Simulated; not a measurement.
## Optical response of NaCaF3 (model structure)

What colour and refractive index does NaCaF3 (model structure) have at this level of theory? The cell was made here by substitution or stacking, whether or not such a phase is known. It was built so: All K replaced by Na in the Pm-3m structure of KCaF3.

Calculated with an electronic-structure code; DFT, PBE, plane-wave PAW, default files, scalar-relativistic, independent-particle optical response without local fields.

## (1) Set-up

The structure is cubic, space group Pm-3m (No. 221). The conventional cell has a = 4.210 Å, b = 4.210 Å, c = 4.210 Å, α = 90.00°, β = 90.00°, γ = 90.00°. Nearest to Ca lie 6 F at 2.11 Å. Nearest to Na lie 12 F at 2.98 Å. F has 2 Ca at 2.11 Å nearest. All K replaced by Na in the Pm-3m structure of KCaF3. Farther neighbours and most contacts between anions are not listed.

## (2) Relaxation

The structure was built or cut out here, so it is relaxed before any spectrum is computed.

This step: DFT, PBE, plane-wave PAW, default files, scalar-relativistic, relaxation.

input.yaml reads:

```yaml
crystal:
  lattice:
    - [4.21037786, 0.0, 0.0]
    - [0.0, 4.21037786, 0.0]
    - [0.0, 0.0, 4.21037786]
  atoms:
    - { symbol: Ca, position: [0.0, 0.0, 0.0] }
    - { symbol: Na, position: [0.5, 0.5, 0.5] }
    - { symbol: F, position: [0.5, 0.0, 0.0] }
    - { symbol: F, position: [0.0, 0.0, 0.5] }
    - { symbol: F, position: [0.0, 0.5, 0.0] }
kpoints:
  mp_grid: { grid: [5, 5, 5] }
scf:
  occupations: { method: fermi_dirac, width: 0.05 }
hamiltonian:
  xc: pbe
  pseudopotentials: { kind: paw }
output:
  forces: true
  stress: true
relax:
  f_tol: 0.02
  max_steps: 50
  cell: {}
```

Started as:

```bash
dft run input.yaml --threads 2 --pin off --max-ram 5120MiB --backend cpu --events-out ev --progress --plain --runs-dir out
```

Numbers of over 12 decimals in the logs are rounded to 6 here.

Log:

```text
Engine: dft, aarch64-unknown-linux-gnu
Pseudopotentials: kind: paw
Pseudopotential: Ca, paw, valence charge 10, recommended cutoff 420 eV (normal), Ca.paw
Pseudopotential: Na, paw, valence charge 9, recommended cutoff 420 eV (normal), Na.paw
Pseudopotential: F, paw, valence charge 7, recommended cutoff 420 eV (normal), F.paw
Functional definition: PBE
  parameter kappa = 0.804
  parameter beta = 0.066725
  exchange = pbe_x(kappa = kappa, mu = beta*pi^2/3)
  correlation = pbe_c(beta = beta)
Crystal: 5 atoms, lattice volume = 74.639 Å³
Basis set: ecut = 420 eV, 1419 PW (Γ), exchange–correlation on 60×60×60 points (8 copies of the dense FFT grid, shifted against one another)
Bands: 25, of which v1, the nominal top of the filled ones, is band 20 counted from 1 (19 counted from 0)
Symmetry: 48 space group operations
Space group: Pm-3m (ITA 221), of the structure as read, at distance tolerance 4.2e-5 Å
k-points: 10 of 125
Non-local potential: Ca, projectors of the file, l = 0: 3, l = 1: 2, l = 2: 2
Non-local potential: Na, projectors of the file, l = 0: 3, l = 1: 2, l = 2: 1
Non-local potential: F, projectors of the file, l = 0: 2, l = 1: 2, l = 2: 1
PAW form: soft (Blöchl's): semilocal exchange-correlation on the pseudo side does not see the compensation charge
PAW one-centre angular grid: Ca, 110 points (default); XC on 64 Gauss nodes
PAW one-centre angular grid: Na, 110 points (default); XC on 64 Gauss nodes
PAW one-centre angular grid: F, 110 points (default); XC on 64 Gauss nodes
Initial density: superposition of atomic densities (neutral atoms: chi_scale 0, normalization atom), corrected by the library's trained network
Initial wavefunctions: pseudopotential atomic-orbital guess
Functional: x = pbe(κ = 0.804, μ = 0.219515), c = pbe(β = 0.066725)
SCF iter   1: F=—  HF=-5735.993211 eV  |F-HF|=—  |Δ(HF+E_count)|=         —  Δρ=8.56e-4  dr2=2.27e-4  ethr=1.77e-3  ⟨swp⟩=9.2  Hψ=1478  notcnv=0
preconditioner: auto → Resta (q_TF=auto, 2.459 Å⁻¹)  ε∞=2.7  [insulator: Δε(μ)=5.482 eV  Ē_g=19.666 eV  σ=0.050 eV  W_gap=1.00  n_scr=18 (ndim 8)  ℏωp=25.8 eV  f_vac=0.202  D(μ)=0.00/eV (n_scr^D=0)  ε∞_Penn≈2.7]
SCF iter   2: F=—  HF=-5735.993543 eV  |F-HF|=—  |Δ(HF+E_count)|=   3.32e-4  Δρ=4.37e-4  dr2=9.93e-5  ethr=5.67e-7  ⟨swp⟩=2.1  Hψ=533  notcnv=0
SCF iter   3: F=—  HF=-5735.993964 eV  |F-HF|=—  |Δ(HF+E_count)|=   4.21e-4  Δρ=2.19e-4  dr2=2.37e-5  ethr=2.48e-7  ⟨swp⟩=2.0  Hψ=371  notcnv=0  defer=1
SCF iter   4: F=—  HF=-5735.994007 eV  |F-HF|=—  |Δ(HF+E_count)|=   4.28e-5  Δρ=8.48e-5  dr2=4.44e-6  ethr=5.93e-8  ⟨swp⟩=2.2  Hψ=381  notcnv=0  defer=1
SCF iter   5: F=—  HF=-5735.994009 eV  |F-HF|=—  |Δ(HF+E_count)|=   2.28e-6  Δρ=1.43e-5  dr2=1.07e-7  ethr=1.11e-8  ⟨swp⟩=2.2  Hψ=368  notcnv=0  defer=1
SCF iter   6: F=-5735.994009 eV  HF=-5735.994009 eV  |F-HF|=1.84e-8  |Δ(HF+E_count)|=   2.35e-7  Δρ=4.28e-6  dr2=7.90e-9  ethr=2.50e-10  ⟨swp⟩=3.9  Hψ=740  notcnv=0
SCF 1 converged in 6 iterations: F = -5735.994009 eV  dr2 = 7.90e-9
  greatest PAW one-centre occupation: 0.999 electrons in one spin orbital (limit 2), on the Na atom at site 1 (counted from 0), in its partial waves of l = 0
relax step   1: F+E_penalty+E_count = -5735.99400921 eV  Δ(F+E_penalty+E_count) = +0.000e0 eV  max|allowed force component| = 1.398e-29 eV/Å  Δτ_max = 0.0000 Å  P = +10.465 GPa  Ω = 74.639 Å³  (6 SCF iters, dr2 threshold 1.00e-7 eV, accepted)
Crystal: 5 atoms, lattice volume = 82.403 Å³
Basis set: ecut = 420 eV, 1575 PW (Γ), exchange–correlation on 60×60×60 points (8 copies of the dense FFT grid, shifted against one another)
Initial density: handed on by an earlier stage of this run
Initial wavefunctions: those handed on with the density
iter 1 solved again at ethr=2.01e-4 eV; its pass at ethr=3.10e-3 eV (dr2=8.03e-2 eV) is discarded
SCF iter   1: F=—  HF=-5736.299983 eV  |F-HF|=—  |Δ(HF+E_count)|=         —  Δρ=8.13e-3  dr2=8.16e-2  ethr=2.01e-4  ⟨swp⟩=1.0  Hψ=1441  notcnv=0
preconditioner: auto → Resta (q_TF=auto, 2.419 Å⁻¹)  ε∞=2.6  [insulator: Δε(μ)=5.333 eV  Ē_g=19.291 eV  σ=0.050 eV  W_gap=1.00  n_scr=18 (ndim 8)  ℏωp=24.5 eV  f_vac=0.258  D(μ)=0.00/eV (n_scr^D=0)  ε∞_Penn≈2.6]
SCF iter   2: F=—  HF=-5736.269011 eV  |F-HF|=—  |Δ(HF+E_count)|=   3.10e-2  Δρ=4.80e-3  dr2=2.08e-2  ethr=2.01e-4  ⟨swp⟩=2.8  Hψ=458  notcnv=0
SCF iter   3: F=—  HF=-5736.261332 eV  |F-HF|=—  |Δ(HF+E_count)|=   7.68e-3  Δρ=2.40e-3  dr2=4.24e-3  ethr=5.19e-5  ⟨swp⟩=2.0  Hψ=420  notcnv=0
SCF iter   4: F=—  HF=-5736.260385 eV  |F-HF|=—  |Δ(HF+E_count)|=   9.48e-4  Δρ=6.24e-4  dr2=3.41e-4  ethr=1.06e-5  ⟨swp⟩=2.0  Hψ=398  notcnv=0
SCF iter   5: F=—  HF=-5736.261579 eV  |F-HF|=—  |Δ(HF+E_count)|=   1.19e-3  Δρ=1.70e-4  dr2=2.12e-5  ethr=8.52e-7  ⟨swp⟩=3.0  Hψ=440  notcnv=0
SCF iter   6: F=—  HF=-5736.261602 eV  |F-HF|=—  |Δ(HF+E_count)|=   2.38e-5  Δρ=4.06e-5  dr2=1.77e-6  ethr=5.29e-8  ⟨swp⟩=2.1  Hψ=421  notcnv=0
SCF iter   7: F=-5736.261605 eV  HF=-5736.261605 eV  |F-HF|=8.22e-8  |Δ(HF+E_count)|=   2.74e-6  Δρ=1.07e-5  dr2=1.07e-7  ethr=1.25e-9  ⟨swp⟩=4.0  Hψ=779  notcnv=0
SCF 2 converged in 7 iterations: F = -5736.261605 eV  dr2 = 1.07e-7
relax step   2: F+E_penalty+E_count = -5736.26160516 eV  Δ(F+E_penalty+E_count) = -2.676e-1 eV  max|allowed force component| = 7.843e-30 eV/Å  Δτ_max = 0.0000 Å  P = +1.997 GPa  Ω = 82.403 Å³  energy of the carried Pulay correction = -2.147e-2 eV  (7 SCF iters, dr2 threshold 5.00e-7 eV, accepted)
Crystal: 5 atoms, lattice volume = 84.474 Å³
Basis set: ecut = 420 eV, 1647 PW (Γ), exchange–correlation on 60×60×60 points (8 copies of the dense FFT grid, shifted against one another)
iter 1 solved again at ethr=1.25e-5 eV; its pass at ethr=3.10e-3 eV (dr2=4.98e-3 eV) is discarded
SCF iter   1: F=—  HF=-5736.271265 eV  |F-HF|=—  |Δ(HF+E_count)|=         —  Δρ=2.06e-3  dr2=5.19e-3  ethr=1.25e-5  ⟨swp⟩=2.0  Hψ=1370  notcnv=0
preconditioner: auto → Resta (q_TF=auto, 2.409 Å⁻¹)  ε∞=2.6  [insulator: Δε(μ)=5.165 eV  Ē_g=19.136 eV  σ=0.050 eV  W_gap=1.00  n_scr=18 (ndim 8)  ℏωp=24.2 eV  f_vac=0.249  D(μ)=0.00/eV (n_scr^D=0)  ε∞_Penn≈2.6]
SCF iter   2: F=—  HF=-5736.269362 eV  |F-HF|=—  |Δ(HF+E_count)|=   1.90e-3  Δρ=1.21e-3  dr2=1.24e-3  ethr=1.25e-5  ⟨swp⟩=2.1  Hψ=420  notcnv=0
SCF iter   3: F=—  HF=-5736.268921 eV  |F-HF|=—  |Δ(HF+E_count)|=   4.42e-4  Δρ=5.69e-4  dr2=2.76e-4  ethr=3.10e-6  ⟨swp⟩=2.0  Hψ=370  notcnv=0
SCF iter   4: F=—  HF=-5736.270230 eV  |F-HF|=—  |Δ(HF+E_count)|=   1.31e-3  Δρ=1.65e-4  dr2=2.23e-5  ethr=6.89e-7  ⟨swp⟩=2.3  Hψ=379  notcnv=0
SCF iter   5: F=—  HF=-5736.270236 eV  |F-HF|=—  |Δ(HF+E_count)|=   6.06e-6  Δρ=3.95e-5  dr2=1.14e-6  ethr=5.57e-8  ⟨swp⟩=2.4  Hψ=407  notcnv=0
SCF iter   6: F=-5736.270238 eV  HF=-5736.270237 eV  |F-HF|=1.71e-7  |Δ(HF+E_count)|=   1.28e-6  Δρ=1.10e-5  dr2=1.29e-7  ethr=1.25e-9  ⟨swp⟩=4.0  Hψ=779  notcnv=0
SCF 3 converged in 6 iterations: F = -5736.270238 eV  dr2 = 1.29e-7
relax step   3: F+E_penalty+E_count = -5736.27023763 eV  Δ(F+E_penalty+E_count) = -8.632e-3 eV  max|allowed force component| = 9.946e-30 eV/Å  Δτ_max = 0.0000 Å  P = +0.193 GPa  Ω = 84.474 Å³  energy of the carried Pulay correction = -2.684e-2 eV  (6 SCF iters, dr2 threshold 5.00e-7 eV, accepted)
[...]
relax step   4: F+E_penalty+E_count = -5736.26979411 eV  Δ(F+E_penalty+E_count) = +4.435e-4 eV  max|allowed force component| = 6.574e-30 eV/Å  Δτ_max = 0.0000 Å  P = +0.003 GPa  Ω = 84.702 Å³  energy of the carried Pulay correction = -2.743e-2 eV  (5 SCF iters, dr2 threshold 9.35e-8 eV, accepted)
[...]
relax step   5: F+E_penalty+E_count = -5736.33523003 eV  Δ(F+E_penalty+E_count) = -6.544e-2 eV  max|allowed force component| = 8.737e-30 eV/Å  Δτ_max = 0.0000 Å  P = +1.374 GPa  Ω = 84.702 Å³  stress off target by 1.37e0 GPa  SCF on the basis re-selected at this cell (its energy is not comparable with the rows above)  (8 SCF iters)
[...]
relax step   6: F+E_penalty+E_count = -5736.33907448 eV  Δ(F+E_penalty+E_count) = -3.844e-3 eV  max|allowed force component| = 1.584e-29 eV/Å  Δτ_max = 0.0000 Å  P = +0.329 GPa  Ω = 86.358 Å³  energy of the carried Pulay correction = -4.872e-3 eV  (6 SCF iters, dr2 threshold 5.00e-7 eV, accepted)
[...]
relax step   7: F+E_penalty+E_count = -5736.33774316 eV  Δ(F+E_penalty+E_count) = +1.331e-3 eV  max|allowed force component| = 5.022e-29 eV/Å  Δτ_max = 0.0000 Å  P = -0.012 GPa  Ω = 86.935 Å³  energy of the carried Pulay correction = -6.773e-3 eV  (5 SCF iters, dr2 threshold 2.71e-7 eV, accepted)
iter 1 solved again at ethr=7.89e-8 eV; its pass at ethr=3.10e-3 eV (dr2=3.16e-5 eV) is discarded
SCF iter   1: F=—  HF=-5736.341105 eV  |F-HF|=—  |Δ(HF+E_count)|=         —  Δρ=3.49e-4  dr2=1.26e-5  ethr=7.89e-8  ⟨swp⟩=3.0  Hψ=2075  notcnv=0
preconditioner: auto → Resta (q_TF=auto, 2.397 Å⁻¹)  ε∞=2.6  [insulator: Δε(μ)=5.046 eV  Ē_g=18.994 eV  σ=0.050 eV  W_gap=1.00  n_scr=18 (ndim 8)  ℏωp=23.9 eV  f_vac=0.253  D(μ)=0.00/eV (n_scr^D=0)  ε∞_Penn≈2.6]
SCF iter   2: F=—  HF=-5736.344212 eV  |F-HF|=—  |Δ(HF+E_count)|=   3.11e-3  Δρ=1.61e-4  dr2=4.71e-6  ethr=3.14e-8  ⟨swp⟩=2.0  Hψ=440  notcnv=0
SCF iter   3: F=—  HF=-5736.344554 eV  |F-HF|=—  |Δ(HF+E_count)|=   3.41e-4  Δρ=8.47e-5  dr2=5.61e-7  ethr=1.18e-8  ⟨swp⟩=2.0  Hψ=329  notcnv=0
SCF iter   4: F=—  HF=-5736.344666 eV  |F-HF|=—  |Δ(HF+E_count)|=   1.12e-4  Δρ=2.94e-5  dr2=6.86e-8  ethr=1.40e-9  ⟨swp⟩=2.7  Hψ=459  notcnv=0
SCF iter   5: F=—  HF=-5736.344681 eV  |F-HF|=—  |Δ(HF+E_count)|=   1.56e-5  Δρ=5.72e-6  dr2=4.00e-9  ethr=1.72e-10  ⟨swp⟩=2.0  Hψ=428  notcnv=0
SCF iter   6: F=—  HF=-5736.344682 eV  |F-HF|=—  |Δ(HF+E_count)|=   5.49e-7  Δρ=7.21e-7  dr2=2.05e-10  ethr=9.99e-12  ⟨swp⟩=2.0  Hψ=448  notcnv=0
SCF iter   7: F=-5736.344682 eV  HF=-5736.344682 eV  |F-HF|=5.46e-12  |Δ(HF+E_count)|=   4.89e-9  Δρ=1.64e-7  dr2=1.84e-11  ethr=1.00e-12  ⟨swp⟩=4.0  Hψ=883  notcnv=0
SCF 8 converged in 7 iterations: F = -5736.344682 eV  dr2 = 1.84e-11
relax step   8: F+E_penalty+E_count = -5736.34468168 eV  Δ(F+E_penalty+E_count) = -6.939e-3 eV  max|allowed force component| = 3.111e-29 eV/Å  Δτ_max = 0.0000 Å  P = +0.035 GPa  Ω = 86.935 Å³  stress off target by 3.45e-2 GPa  SCF on the basis re-selected at this cell (its energy is not comparable with the rows above)  (7 SCF iters)
basis re-selected at this cell: Δ(F+E_penalty+E_count) = -6.939e-3 eV, ΔP = +0.047 GPa vs the last step (what re-selecting the basis moved, of the pressure what is left beyond the Pulay correction that the steps carried, after the strain that the cell walked since its last selection, with what the two solves' SCF thresholds leave and, on support functions, any second-order correction that the steps lacked; it is no m [...]
SCF converged after 7 iterations
Free energy (F): -5736.344682 eV
Harris-Foulkes:  -5736.344682 eV  (|F-HF|=5.46e-12)
Internal energy: -5736.344682 eV  (E = F + TS)
E sigma→0 (E₀):  -5736.344682 eV
Fermi energy:    2.860289 eV
--- Per-component energies (eV) ---
  E_band       = -512.631161
  E_kinetic    = 1021.277526
  E_local      = -4033.462031  (includes V_loc(G=0)·N_el)
  E_nonlocal   = 398.401953
  E_hartree    = 1467.625297
  E_xc         = -418.256132
  E_vxc        = -531.423376  (∫ρ·V_xc dr)
  E_paw        = -1723.107077  (= ΣΔE_a)
  E_vpaw       = -302.681936  (= ΣTr[D̂ρ^β])
  E_aug_tail   = 0.005979  (compensation charges beyond the density's cutoff)
  E_ewald      = -2448.830196
  E_smearing   = -0.000000  (= −TS)
  E_closure    = -0.000000  (closes the sum)
  Σ components = -5736.344682   (vs F -5736.344682, Δ=0.00e0)
--- Forces (eV/Å), atoms counted from 1 ---
  atom   1  Ca    -0.00000000     0.00000000     0.00000000
  atom   2  Na     0.00000000     0.00000000    -0.00000000
  atom   3  F      0.00000000    -0.00000000     0.00000000
  atom   4  F      0.00000000     0.00000000    -0.00000000
  atom   5  F     -0.00000000    -0.00000000     0.00000000
  max |Σ_I F_I| component: 5.48e-29 eV/Å
--- Stress (GPa, compression-positive) ---
        0.034518      -0.000000       0.000000
       -0.000000       0.034518      -0.000000
        0.000000      -0.000000       0.034518
  P = ⅓ Tr σ = 0.0345 GPa (0.345 kbar)
--- Relaxed structure (6 steps of the walk, 6 accepted, 2 SCFs on fresh bases) ---
  F+E_penalty+E_count = -5736.34468168 eV   max|allowed force component| = 3.111e-29 eV/Å   (the final SCF, on the basis selected at the relaxed cell)
  cell:  # Å, volume = 86.9349 Å³
    - [4.429942, 0, 0]
    - [0, 4.429942, 0]
    - [0, 0, 4.429942]
  atoms:
    - { symbol: Ca, position: [0, 0, 0] }
    - { symbol: Na, position: [0.500000, 0.500000, 0.500000] }
    - { symbol: F, position: [0.500000, 0, 0] }
    - { symbol: F, position: [0, 0, 0.500000] }
    - { symbol: F, position: [0, 0.500000, 0] }
```

Run time: 6.1 s. Hardware: 2 threads of Arm Neoverse V1, shared host; peak memory 0.32 GiB.

The steps of the relaxation:

```
step  energy less that of the first step (eV)  largest force component (eV/Å)  pressure (GPa)  volume (Å³)
   1                                   0.0000                          0.0000           10.46        74.64
   2                                  -0.2676                          0.0000            2.00        82.40
   3                                  -0.2762                          0.0000            0.19        84.47
   4                                  -0.2758                          0.0000            0.00        84.70
  5*                                  -0.3412                          0.0000            1.37        84.70
   6                                  -0.3451                          0.0000            0.33        86.36
   7                                  -0.3437                          0.0000           -0.01        86.93
  8*                                  -0.3507                          0.0000            0.03        86.93
```

Relaxation steps marked * repeat the geometry before them on a plane-wave basis chosen anew for their cell, so energy and pressure can jump there.

Forces are held to the 48 operations that the run works with; a distortion that breaks them can't arise in this run.

```
conventional cell, symmetrised  before  after   change
                         a (Å)   4.210  4.430   +5.2 %
                         b (Å)   4.210  4.430   +5.2 %
                         c (Å)   4.210  4.430   +5.2 %
              volume (Å³/atom)   14.93  17.39  +16.5 %
```

The relaxation ends with a pressure of 0.03 GPa.

[end of part 1 of 3]

[Logs are printed without paths, hosts, clocks, repeated set-up lines and the standing remarks that a program may print on its own settings, such as how far it seeks lower states.]

[Hosts, paths, dates, database ids (printed as entryN), source tags and the programs' standing remarks are cut or masked in the printed files.]
